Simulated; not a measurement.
# Photoemission of amorphous Ga2O3, part 4 of 7

Aim: make a small model of amorphous Ga2O3 and see how disorder spreads its core levels and valence spectrum.

DFT, PBE, plane-wave PAW, scalar-relativistic; PAW set soft_1.

So far. Step 4 (Dynamics at 1650 K): Beyond half the shortest lattice vector, 3.7 Å, g(r) counts periodic images.

## Step 5: Dynamics at 300 K

A short run with the thermostat set to 300 K, starting from rest and too brief to equilibrate, lets it settle further; the cutoff and mesh are cut down, since only a plausible structure is wanted.

The input, input.yaml:

```yaml
crystal:
  lattice:
    - [7.4356147782, 0.0, 0.0]
    - [0.0, 7.4356147782, 0.0]
    - [0.0, 0.0, 7.4356147782]
  atoms:
    - { symbol: Ga, position: [0.4427526412, 0.3891461886, 0.5581324262] }
    - { symbol: Ga, position: [0.143933285, 1.1347658663, 0.8758891911] }
    - { symbol: Ga, position: [-0.3121214647, 1.0709981447, 0.7027176812] }
    - { symbol: Ga, position: [0.7362980379, 0.0847224261, 0.2329032198] }
    - { symbol: Ga, position: [0.8008404112, 0.4424523444, 0.8339446141] }
    - { symbol: Ga, position: [0.4284039856, 0.4318282126, 0.0913142975] }
    - { symbol: Ga, position: [0.1117610006, 0.7044606042, 0.8440659135] }
    - { symbol: Ga, position: [0.8293014057, 0.7691260904, 0.4886314031] }
    - { symbol: Ga, position: [0.2662086276, 1.1043072162, 0.2922283425] }
    - { symbol: Ga, position: [-0.0188915765, 0.3934569321, 0.1969831908] }
    - { symbol: Ga, position: [0.0331273845, 0.775146088, 1.1936577066] }
    - { symbol: Ga, position: [0.4203322894, 0.7855032959, 0.464734079] }
    - { symbol: Ga, position: [0.6608072194, 0.7677707458, 1.0220626162] }
    - { symbol: Ga, position: [0.1092375108, 0.4359617416, 0.5785260252] }
    - { symbol: O, position: [0.2633593783, 0.2784860665, 0.6994890376] }
    - { symbol: O, position: [0.8535996717, 0.0266410862, 0.4868308771] }
    - { symbol: O, position: [1.1000592344, 0.923375759, -0.2668070263] }
    - { symbol: O, position: [0.0539808237, -0.0196776711, 0.0751219004] }
    - { symbol: O, position: [0.6937227499, 1.0146466285, -0.0620888269] }
    - { symbol: O, position: [0.7502692908, 0.3158232343, 0.1971695984] }
    - { symbol: O, position: [0.6506501608, 0.3057970799, 0.6563494265] }
    - { symbol: O, position: [0.465971283, 0.5393567762, 0.3518648649] }
    - { symbol: O, position: [0.9042176738, 0.5917328426, 0.6607010424] }
    - { symbol: O, position: [0.3575554233, 0.1908657907, 1.0478129393] }
    - { symbol: O, position: [0.507688476, 0.1190684253, 0.4007691232] }
    - { symbol: O, position: [1.0019880877, 0.3447117147, 0.9153859094] }
    - { symbol: O, position: [0.5858917761, 0.8048822974, 0.6426397503] }
    - { symbol: O, position: [0.1062315836, 0.2815353356, 0.3672690469] }
    - { symbol: O, position: [0.2778626969, 0.6081659195, 0.667782707] }
    - { symbol: O, position: [-0.0652796562, 0.5902135076, 0.3429324779] }
    - { symbol: O, position: [0.5886464011, 0.553011393, 0.9615227236] }
    - { symbol: O, position: [0.2039921636, 0.590299619, 0.0738668979] }
    - { symbol: O, position: [0.6922179805, 0.8292651369, 0.2738217161] }
    - { symbol: O, position: [0.897474783, 0.6823234378, 0.9702904176] }
    - { symbol: O, position: [0.200146974, 0.8322543039, 0.3537334401] }
kpoints:
  mp_grid: { grid: [1, 1, 1] }
scf:
  occupations: { method: fermi_dirac, width: 0.1 }
  n_extra_bands: 23
hamiltonian:
  xc: pbe
  pseudopotentials: { kind: paw, paw: { folder: soft_1 } }
output:
  forces: true
basis:
  ecutwfc: 320
md:
  timestep: 1.5
  n_steps: 264
  ensemble: nvt_langevin
  temperature: 300
  seed: 1
```

On the command line:

```bash
$ dft run input.yaml --threads 8 --pin off --max-ram 23552MiB --backend cpu --events-out ev --progress --plain --runs-dir out
```

Numbers of over 12 decimals in the logs are rounded to 6 here.

What it wrote:

```text
[...]
Crystal: 35 atoms, lattice volume = 411.103 Å³
Basis set: ecut = 320 eV, 5377 PW (Γ), exchange–correlation on 90×90×90 points (8 copies of the dense FFT grid, shifted against one another)
Bands: 177, of which v1, the nominal top of the filled ones, is band 154 counted from 1 (153 counted from 0)
Symmetry: 1 space group operations
k-points: 1
[...]
SCF iter   1: F=—  HF=-64880.301067 eV  |F-HF|=—  |Δ(HF+E_count)|=         —  Δρ=1.13e-1  dr2=2.68e1  ethr=3.10e-3  ⟨swp⟩=5.0  Hψ=557  notcnv=0  defer=8
[...]
SCF iter  15: F=-64871.189966 eV  HF=-64871.189966 eV  |F-HF|=1.41e-9  |Δ(HF+E_count)|=   3.69e-8  Δρ=1.75e-6  dr2=1.37e-8  ethr=1.14e-11  ⟨swp⟩=4.0  Hψ=554  notcnv=0
SCF 1 converged in 15 iterations: F = -64871.189966 eV  dr2 = 1.37e-8
[...]
md step     0: t =     0.00 fs  T =     0.0 K  F+E_penalty+E_count = -64871.18996578 eV  E_kin = 0.000000 eV  (15 SCF iters)
[...]
SCF iter   6: F=-64871.268088 eV  HF=-64871.268088 eV  |F-HF|=2.66e-9  |Δ(HF+E_count)|=   7.14e-8  Δρ=2.24e-6  dr2=2.19e-8  ethr=1.14e-11  ⟨swp⟩=3.0  Hψ=658  notcnv=0
SCF 2 converged in 6 iterations: F = -64871.268088 eV  dr2 = 2.19e-8
md step     1: t =     1.50 fs  T =    26.1 K  F+E_penalty+E_count = -64871.26808813 eV  E_kin = 0.117993 eV  (6 SCF iters)
[...]
SCF iter   8: F=-64871.484708 eV  HF=-64871.484708 eV  |F-HF|=1.93e-8  |Δ(HF+E_count)|=   6.76e-8  Δρ=2.86e-6  dr2=3.23e-8  ethr=1.14e-11  ⟨swp⟩=4.0  Hψ=541  notcnv=0
SCF 3 converged in 8 iterations: F = -64871.484708 eV  dr2 = 3.23e-8
md step     2: t =     3.00 fs  T =    78.9 K  F+E_penalty+E_count = -64871.48470796 eV  E_kin = 0.356773 eV  (8 SCF iters)
[... from here on, the SCF cycles and remarks between the steps are left out ...]
md step     3: t =     4.50 fs  T =   157.4 K  F+E_penalty+E_count = -64871.81211454 eV  E_kin = 0.711935 eV  (9 SCF iters)
md step     4: t =     6.00 fs  T =   245.3 K  F+E_penalty+E_count = -64872.21954417 eV  E_kin = 1.109774 eV  (9 SCF iters)
md step     5: t =     7.50 fs  T =   347.9 K  F+E_penalty+E_count = -64872.67478673 eV  E_kin = 1.573825 eV  (7 SCF iters)
md step     6: t =     9.00 fs  T =   448.6 K  F+E_penalty+E_count = -64873.14596719 eV  E_kin = 2.029354 eV  (7 SCF iters)
md step     7: t =    10.50 fs  T =   537.4 K  F+E_penalty+E_count = -64873.59834430 eV  E_kin = 2.431384 eV  (7 SCF iters)
md step     8: t =    12.00 fs  T =   598.8 K  F+E_penalty+E_count = -64874.00635728 eV  E_kin = 2.709101 eV  (7 SCF iters)
md step     9: t =    13.50 fs  T =   659.7 K  F+E_penalty+E_count = -64874.35895417 eV  E_kin = 2.984681 eV  (7 SCF iters)
md step    10: t =    15.00 fs  T =   711.7 K  F+E_penalty+E_count = -64874.65010182 eV  E_kin = 3.219918 eV  (9 SCF iters)
md step    11: t =    16.50 fs  T =   753.4 K  F+E_penalty+E_count = -64874.87558884 eV  E_kin = 3.408608 eV  (6 SCF iters)
md step    12: t =    18.00 fs  T =   795.3 K  F+E_penalty+E_count = -64875.03576733 eV  E_kin = 3.597993 eV  (6 SCF iters)
md step    13: t =    19.50 fs  T =   825.1 K  F+E_penalty+E_count = -64875.13094624 eV  E_kin = 3.732753 eV  (7 SCF iters)
md step    14: t =    21.00 fs  T =   812.9 K  F+E_penalty+E_count = -64875.17132680 eV  E_kin = 3.677416 eV  (6 SCF iters)
md step    15: t =    22.50 fs  T =   758.3 K  F+E_penalty+E_count = -64875.17912962 eV  E_kin = 3.430698 eV  (6 SCF iters)
md step    16: t =    24.00 fs  T =   749.4 K  F+E_penalty+E_count = -64875.18055855 eV  E_kin = 3.390431 eV  (6 SCF iters)
md step    17: t =    25.50 fs  T =   768.6 K  F+E_penalty+E_count = -64875.19262186 eV  E_kin = 3.477421 eV  (7 SCF iters)
md step    18: t =    27.00 fs  T =   772.7 K  F+E_penalty+E_count = -64875.22439799 eV  E_kin = 3.495612 eV  (6 SCF iters)
md step    19: t =    28.50 fs  T =   806.0 K  F+E_penalty+E_count = -64875.30385045 eV  E_kin = 3.646472 eV  (7 SCF iters)
md step    20: t =    30.00 fs  T =   824.9 K  F+E_penalty+E_count = -64875.44703722 eV  E_kin = 3.731855 eV  (9 SCF iters)
md step    21: t =    31.50 fs  T =   843.3 K  F+E_penalty+E_count = -64875.63704952 eV  E_kin = 3.815378 eV  (6 SCF iters)
md step    22: t =    33.00 fs  T =   855.0 K  F+E_penalty+E_count = -64875.84853017 eV  E_kin = 3.868086 eV  (6 SCF iters)
md step    23: t =    34.50 fs  T =   898.4 K  F+E_penalty+E_count = -64876.06240660 eV  E_kin = 4.064358 eV  (6 SCF iters)
md step    24: t =    36.00 fs  T =   940.6 K  F+E_penalty+E_count = -64876.26167183 eV  E_kin = 4.255174 eV  (6 SCF iters)
md step    25: t =    37.50 fs  T =   960.0 K  F+E_penalty+E_count = -64876.42632197 eV  E_kin = 4.343258 eV  (7 SCF iters)
md step    26: t =    39.00 fs  T =   967.3 K  F+E_penalty+E_count = -64876.53756040 eV  E_kin = 4.376334 eV  (6 SCF iters)
md step    27: t =    40.50 fs  T =   982.5 K  F+E_penalty+E_count = -64876.58830486 eV  E_kin = 4.445121 eV  (6 SCF iters)
md step    28: t =    42.00 fs  T =   941.9 K  F+E_penalty+E_count = -64876.57911585 eV  E_kin = 4.261232 eV  (7 SCF iters)
md step    29: t =    43.50 fs  T =   901.4 K  F+E_penalty+E_count = -64876.52334952 eV  E_kin = 4.078161 eV  (6 SCF iters)
md step    30: t =    45.00 fs  T =   899.9 K  F+E_penalty+E_count = -64876.44035848 eV  E_kin = 4.071406 eV  (9 SCF iters)
md step    31: t =    46.50 fs  T =   852.1 K  F+E_penalty+E_count = -64876.34304697 eV  E_kin = 3.854916 eV  (6 SCF iters)
md step    32: t =    48.00 fs  T =   822.4 K  F+E_penalty+E_count = -64876.23276959 eV  E_kin = 3.720786 eV  (6 SCF iters)
md step    33: t =    49.50 fs  T =   760.8 K  F+E_penalty+E_count = -64876.12219517 eV  E_kin = 3.441990 eV  (7 SCF iters)
md step    34: t =    51.00 fs  T =   725.1 K  F+E_penalty+E_count = -64876.03612092 eV  E_kin = 3.280628 eV  (7 SCF iters)
md step    35: t =    52.50 fs  T =   692.3 K  F+E_penalty+E_count = -64875.98205206 eV  E_kin = 3.132157 eV  (6 SCF iters)
md step    36: t =    54.00 fs  T =   683.7 K  F+E_penalty+E_count = -64875.96358556 eV  E_kin = 3.093309 eV  (6 SCF iters)
md step    37: t =    55.50 fs  T =   654.3 K  F+E_penalty+E_count = -64875.96934135 eV  E_kin = 2.960266 eV  (6 SCF iters)
md step    38: t =    57.00 fs  T =   595.2 K  F+E_penalty+E_count = -64875.98525230 eV  E_kin = 2.692795 eV  (6 SCF iters)
md step    39: t =    58.50 fs  T =   581.8 K  F+E_penalty+E_count = -64876.01408109 eV  E_kin = 2.632130 eV  (6 SCF iters)
[...]
md step    67: t =   100.50 fs  T =   520.6 K  F+E_penalty+E_count = -64876.67795063 eV  E_kin = 2.355351 eV  (6 SCF iters)
md step    68: t =   102.00 fs  T =   506.8 K  F+E_penalty+E_count = -64876.62317760 eV  E_kin = 2.292635 eV  (6 SCF iters)
md step    69: t =   103.50 fs  T =   489.3 K  F+E_penalty+E_count = -64876.57017044 eV  E_kin = 2.213687 eV  (7 SCF iters)
md step    70: t =   105.00 fs  T =   458.0 K  F+E_penalty+E_count = -64876.53218758 eV  E_kin = 2.072106 eV  (9 SCF iters)
md step    71: t =   106.50 fs  T =   441.3 K  F+E_penalty+E_count = -64876.51120152 eV  E_kin = 1.996295 eV  (6 SCF iters)
md step    72: t =   108.00 fs  T =   433.2 K  F+E_penalty+E_count = -64876.50921734 eV  E_kin = 1.959913 eV  (6 SCF iters)
md step    73: t =   109.50 fs  T =   448.2 K  F+E_penalty+E_count = -64876.53350789 eV  E_kin = 2.027768 eV  (6 SCF iters)
md step    74: t =   111.00 fs  T =   451.2 K  F+E_penalty+E_count = -64876.58383895 eV  E_kin = 2.041463 eV  (7 SCF iters)
md step    75: t =   112.50 fs  T =   456.7 K  F+E_penalty+E_count = -64876.64929095 eV  E_kin = 2.066321 eV  (6 SCF iters)
md step    76: t =   114.00 fs  T =   460.8 K  F+E_penalty+E_count = -64876.72406497 eV  E_kin = 2.084483 eV  (6 SCF iters)
md step    77: t =   115.50 fs  T =   486.6 K  F+E_penalty+E_count = -64876.80581744 eV  E_kin = 2.201437 eV  (7 SCF iters)
SCF iter   1: F=—  HF=-64876.876349 eV  |F-HF|=—  |Δ(HF+E_count)|=         —  Δρ=2.40e-4  dr2=9.23e-5  ethr=4.65e-7  ⟨swp⟩=3.0  Hψ=421  notcnv=0  defer=16
[...]
SCF iter   6: F=-64876.875994 eV  HF=-64876.875994 eV  |F-HF|=1.75e-10  |Δ(HF+E_count)|=   2.82e-8  Δρ=1.55e-6  dr2=1.15e-8  ethr=1.14e-11  ⟨swp⟩=2.0  Hψ=635  notcnv=0
SCF 79 converged in 6 iterations: F = -64876.875994 eV  dr2 = 1.15e-8
md step    78: t =   117.00 fs  T =   490.9 K  F+E_penalty+E_count = -64876.87599423 eV  E_kin = 2.220880 eV  (6 SCF iters)
SCF iter   1: F=—  HF=-64876.926830 eV  |F-HF|=—  |Δ(HF+E_count)|=         —  Δρ=2.70e-4  dr2=1.18e-4  ethr=3.00e-7  ⟨swp⟩=4.0  Hψ=471  notcnv=0  defer=16
[...]
SCF iter   6: F=—  HF=-64876.926809 eV  |F-HF|=—  |Δ(HF+E_count)|
```

Run time: 3.2 min. Hardware: 8 threads of Arm Neoverse V2, shared host; peak memory 0.47 GiB; 21 min of CPU time.

The trajectory, sampled:

| time (fs) | T (K) | potential (meV/atom) |
| --- | --- | --- |
| 0.0 | 0 | 0.0 |
| 27.0 | 773 | -115.3 |
| 52.5 | 692 | -136.9 |
| 79.5 | 552 | -147.8 |
| 105.0 | 458 | -152.6 |
| 132.0 | 371 | -161.1 |
| 159.0 | 486 | -177.3 |
| 184.5 | 441 | -176.7 |
| 211.5 | 378 | -172.9 |
| 237.0 | 389 | -175.3 |
| 264.0 | 500 | -199.4 |
| 291.0 | 361 | -184.4 |
| 316.5 | 366 | -191.3 |
| 343.5 | 390 | -203.3 |
| 369.0 | 344 | -200.6 |
| 396.0 | 328 | -196.2 |

Mean square displacement at the end: Ga 0.19 Å², O 0.31 Å².

Positions (Å) and forces (eV/Å) at 396.0 fs:

```xyz
35
Lattice="7.436 0.000 0.000 0.000 7.436 0.000 0.000 0.000 7.436" Properties=species:S:1:pos:R:3:forces:R:3 pbc="T T T"
Ga    3.301    2.555    4.131    0.453   -0.970   -0.481
Ga    1.330    8.622    6.654   -1.019    0.398    0.403
Ga   -2.518    7.586    5.123   -0.160   -0.497   -0.922
Ga    4.957    0.533    2.224    0.661    0.262    0.574
Ga    5.806    3.321    6.042    0.363   -1.784    0.044
Ga    3.321    3.396    0.840    0.317   -0.160    0.621
Ga    1.327    5.576    6.127    0.677    0.016   -1.118
Ga    5.890    5.449    3.294   -0.705    0.583    1.240
Ga    1.786    8.188    2.011    0.311    2.288   -0.337
Ga   -0.514    2.738    1.419   -0.381   -0.759   -1.397
Ga    0.713    5.737    8.521   -0.314    0.811    1.489
Ga    2.843    5.512    3.439    0.342    1.452    0.862
Ga    5.327    5.860    7.585   -0.458   -0.245   -0.616
Ga    0.606    3.233    4.144   -0.012   -0.673   -0.392
O     1.803    2.354    5.219    0.198    0.734   -0.316
O     6.294   -0.048    3.660   -1.382   -0.843    0.178
O     9.288    7.221   -1.767    0.292   -0.643   -0.048
O     0.359    0.342    0.720    0.628   -1.665    0.594
O     4.823    7.435   -0.541    0.236   -0.441    0.378
O     5.214    2.200    1.689   -0.196    0.300   -0.054
O     4.683    2.034    5.187    0.559    0.536    0.549
O     3.261    3.881    2.775    0.186   -1.859   -0.848
O     6.378    3.907    4.416   -0.512    0.419    0.179
O     2.555    1.748    7.986    0.562    0.502    0.409
O     3.431    0.868    3.264   -0.938    0.167   -0.307
O     7.177    2.437    6.993   -0.010    0.924   -0.406
O     4.301    5.703    4.579    0.649    0.493   -0.321
O     0.681    2.085    2.677   -0.224    1.312    0.692
O     1.401    4.834    4.448    0.423    0.528    0.395
O    -0.501    4.538    2.009    0.584    0.943   -0.111
O     4.790    4.043    7.321   -0.708    1.380    0.359
O     2.172    4.820    0.286   -0.501    0.045   -0.590
O     4.610    6.183    1.873    0.874   -0.626   -0.212
O     7.099    5.482    6.984   -0.719   -0.396   -0.886
O     1.682    6.526    2.494   -0.077   -2.532    0.398
```

From the last frames. Pair distribution g(r) against r; read off at these points:

| r (Å) | O–O | O–Ga | Ga–Ga |
| --- | --- | --- | --- |
| 0.03 | 0 | 0 | 0 |
| 0.23 | 0 | 0 | 0 |
| 0.36 | 0 | 0 | 0 |
| 0.55 | 0 | 0 | 0 |
| 0.75 | 0 | 0 | 0 |
| 0.94 | 0 | 0 | 0 |
| 1.07 | 0 | 0 | 0 |
| 1.27 | 0 | 0 | 0 |
| 1.46 | 0 | 0 | 0 |
| 1.66 | 0 | 0 | 0 |
| 1.79 | 0 | 4.81 | 0 |
| 1.98 | 0 | 3.47 | 0 |
| 2.18 | 0 | 0 | 0 |
| 2.31 | 0 | 0.200 | 0 |
| 2.50 | 0.636 | 0.136 | 0.511 |
| 2.70 | 2.78 | 0.147 | 0 |
| 2.90 | 2.89 | 0.128 | 1.76 |
| 3.03 | 2.58 | 0.584 | 3.22 |
| 3.09 | 2.60 | 0.716 | 3.02 |
| 3.22 | 1.51 | 0.474 | 3.40 |
| 3.35 | 1.47 | 0.838 | 0.971 |
| 3.42 | 0.831 | 0.568 | 1.81 |
| 3.55 | 1.31 | 1.02 | 0.969 |
| 3.74 | 0.591 | 0.993 | 1.19 |
| 3.94 | 0.809 | 1.72 | 0.662 |
| 4.13 | 0.367 | 1.18 | 0.789 |
| 4.26 | 0.706 | 1.17 | 1.87 |
| 4.46 | 0.431 | 1.81 | 1.13 |
| 4.65 | 0.909 | 1.29 | 0.533 |
| 4.85 | 1.16 | 1.26 | 0.628 |
| 4.98 | 0.851 | 0.690 | 1.17 |
| 5.04 | 1.57 | 0.631 | 1.03 |
| 5.17 | 1.29 | 0.487 | 0.863 |

Beyond half the shortest lattice vector, 3.7 Å, g(r) counts periodic images.

Numbers from this step:

- free energy: -64878.0571 eV
- energy at zero smearing: -64878.0566 eV
- smearing term TS: 0.001057 eV
- Fermi energy: 7.694 eV
- gap by band count: 1.715 eV

(Continued in part 5 of 7.)

[Logs are printed without paths, hosts, clocks, repeated set-up lines and the standing remarks that a program may print on its own settings, such as how far it seeks lower states.]

[Hosts, paths, dates, database ids (printed as entryN), source tags and the programs' standing remarks are cut or masked in the printed files.]

[Maps of the electrostatic potential energy from the program leave out the sawtooth potential of an applied field or a dipole correction, so their vacuum need not be flat; work functions include it.]
